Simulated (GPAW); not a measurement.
# Mo2NOS MXene monolayer: simulated STM images, part 2 of 2

What would a tunnelling microscope show on Mo2NOS MXene monolayer?

GPAW 26.7.0; GPAW, PAW setups; layer in a repeated cell with vacuum, relaxation of atoms and in-plane cell (the session's first sound run).

So far. Step 2 (Relaxation): The relaxation lowered the energy of the cell by 0.689 eV (energies extrapolated to zero smearing; the optimiser's log prints free energies). The largest force left on a free atom is 0.020 eV/Å.

## 3. The slab's potential (continued)

Level of this step: GPAW, PAW setups; slab in vacuum (GPAW).

The pseudo valence density, planar mean oscillates, so the rows of the table below give means over windows of 1.12 Å about each position, cut where the curve ends. Its maxima inside the range that stand out by 2 % of the span (Å: e/Å³): 7.5: 0.567, 8.6: 1.83, 10.3: 0.761, 11.4: 1.83, 12.5: 0.999. Its minima: 7.8: 0.523, 9.5: 0.486, 10.7: 0.612, 12.1: 0.769.

The pseudo valence density, planar mean by z; means over each step:

z (Å), pseudo valence density, planar mean (e/Å³) and a bar:
```
     2.80       0.00 
     3.92       0.00 
     5.04       0.01 
     6.16       0.24 ######
     7.28       0.51 ############
     8.40       1.22 #############################
     9.52       0.68 ################
    10.64       0.78 ##################
    11.76       1.27 ##############################
    12.88       0.64 ###############
    14.00       0.03 #
    15.12       0.00 
    16.24       0.00
```

Tip height over the top atom over a1 and a2. Sample bias -1 V, constant current at the mean current 3.0 Å over the top atom.

Ten even steps from '0' (2.86 Å) to '9' (3.13 Å):
```
2334434554344332
3343333433334333
4433322223334444
5433200023345666
5332000023357777
5432000234567776
6542002456777777
7532223577788877
6433334677899877
5333335778999877
5433456789999876
5444577789998777
4334677788887776
3334677777777764
2234676777767643
2234555676555432
```
Columns: a1 from 0 to 0.938; rows upwards: a2 from 0 to 0.938.

Local density of states summed over the bias window over a1 and a2. Sample bias -1 V, constant height 3.0 Å over the top atom.

Ten even steps from '_' (3.56 × 1e-6 arbitrary) to '@' (7.55 × 1e-6 arbitrary):
```
::::--------==++++==--------::::
--------::----==----::----------
==----::::::::::::::::----======
++--::::::..__..::::::--++******
++----::..____..::----++########
++==--::______::--==++**######**
**++==::....::==++****########**
##++--::::::--++########%%######
**==--::::--==**####%%@@@@%%####
++--::::::--++**##%%@@@@@@%%##**
++--------++**####@@@@@@@@####**
++------++######%%@@@@@@%%######
==----==**########%%%%########**
--::--==**##################**==
::::--==**##****####****##**==--
::::--==++++++**##**++++++==--::
```
Columns: a1 from 0 to 0.938; rows upwards: a2 from 0 to 0.938.

Tip height over the top atom over a1 and a2. Sample bias 1 V, constant current at the mean current 3.0 Å over the top atom.

Ten even steps from '_' (2.88 Å) to '@' (3.15 Å):
```
__..::::::--++****++--::::::..__
::::::::::----==----::::::::::..
--::::--::::::::::::--::::------
--::::::::______::::::::--==++==
------::________::------++####++
++++--::______::--++++**######**
##**==::____::==**##############
##**--::::::--**####**######**##
##++--::::--++########%%%%######
++--::--::--++##**##@@@@@@##**##
--::::::::--**####%%@@@@%%####**
--::::::--++######%%@@%%######++
--::::--==####################==
::..::--++######**##**######++--
____..--==++**########**++==--..
____::------++######++------::__
```
Columns: a1 from 0 to 0.938; rows upwards: a2 from 0 to 0.938.

Local density of states summed over the bias window over a1 and a2. Sample bias 1 V, constant height 3.0 Å over the top atom.

Ten even steps from '_' (0.53 × 1e-5 arbitrary) to '@' (1.04 × 1e-5 arbitrary):
```
....::::::--==++++==--::::::....
::::::..::::------::::..::::::..
::::....::::....::::....::::----
--::::::..______..::::::--==++==
----::::________::::----++****++
====--..______..--====++******++
**++--..____..--++**************
**++--::..::--++********##******
**==--::::::==******##%%%%##****
==--::..::--==****##@@@@@@##****
--::....::--++****%%@@@@%%****++
--::::::--++****##%%@@%%##****++
::::::::==********####********==
::..::--++******************++--
......--==++++********++++==--..
__..::::----==******==----::::..
```
Columns: a1 from 0 to 0.938; rows upwards: a2 from 0 to 0.938.

Force by atom:

```
atom  x (eV/Å)  y (eV/Å)  z (eV/Å)    size
  S1    0.0000    0.0000    0.0036  0.0036
 Mo2    0.0000    0.0000   -0.0216  0.0216
  N3    0.0000    0.0000   -0.0574  0.0574
 Mo4    0.0000    0.0000    0.0633  0.0633
  O5    0.0000    0.0000   -0.0038  0.0038
```

The potential is flat to 6.7e-4 eV/Å where it is read, so the vacuum is wide enough.

## 4. What came out

```
work function, upper and lower face : 6.408 and 5.076 eV
dipole along the normal             : -0.0552 e Å
corrugation at -1 V                 : 0.266 Å
corrugation at 1 V                  : 0.270 Å as printed, 0.22 Å or less without short-wave noise
```

In words: At 1 V GPAW's map carries short-wave noise, which can't be real at this height: without waves under 1.5 Å it spans 0.22 Å against 0.27 Å printed. The reading below uses the filtered value, which may still be too high. The corrugation at constant current is largest at -1 V, where the tip height varies by 0.27 Å over the cell. Negative sample bias images filled states, positive bias empty ones. The two faces differ by 1.3 eV, the step that the slab's dipole makes (e p/(ε0 A) gives 1.3 eV), so the dipole layer is needed. The images are of Tersoff-Hamann type: an s-wave tip, no tip-sample forces, heights closer than in a microscope. The relaxation of atoms and cell ran in a fully periodic cell without the dipole layer, so the atoms of this polar layer felt a small spurious field. The cell holds an odd number of electrons, so without spin polarisation it must come out metallic and without a moment, whatever its true state. The layer's cell and atoms come from the relaxation; spin-orbit coupling and temperature are left out.

Measured cost of the runs behind these results (GPAW, PBE, Mo2SNO, 5 atoms, k-mesh 12×12), all on 1 thread of AMD EPYC 7B13 (Zen 3), shared host:

| run | cutoff | wall time |
| --- | --- | --- |
| relaxation | 600 eV | 18 min |
| whole script | 500 eV | 2.9 min |

[Logs are printed without paths, hosts, clocks, repeated set-up lines and the standing remarks that a program may print on its own settings, such as how far it seeks lower states.]

[Hosts, paths, dates, database ids (printed as entryN), source tags and the programs' standing remarks are cut or masked in the printed files.]
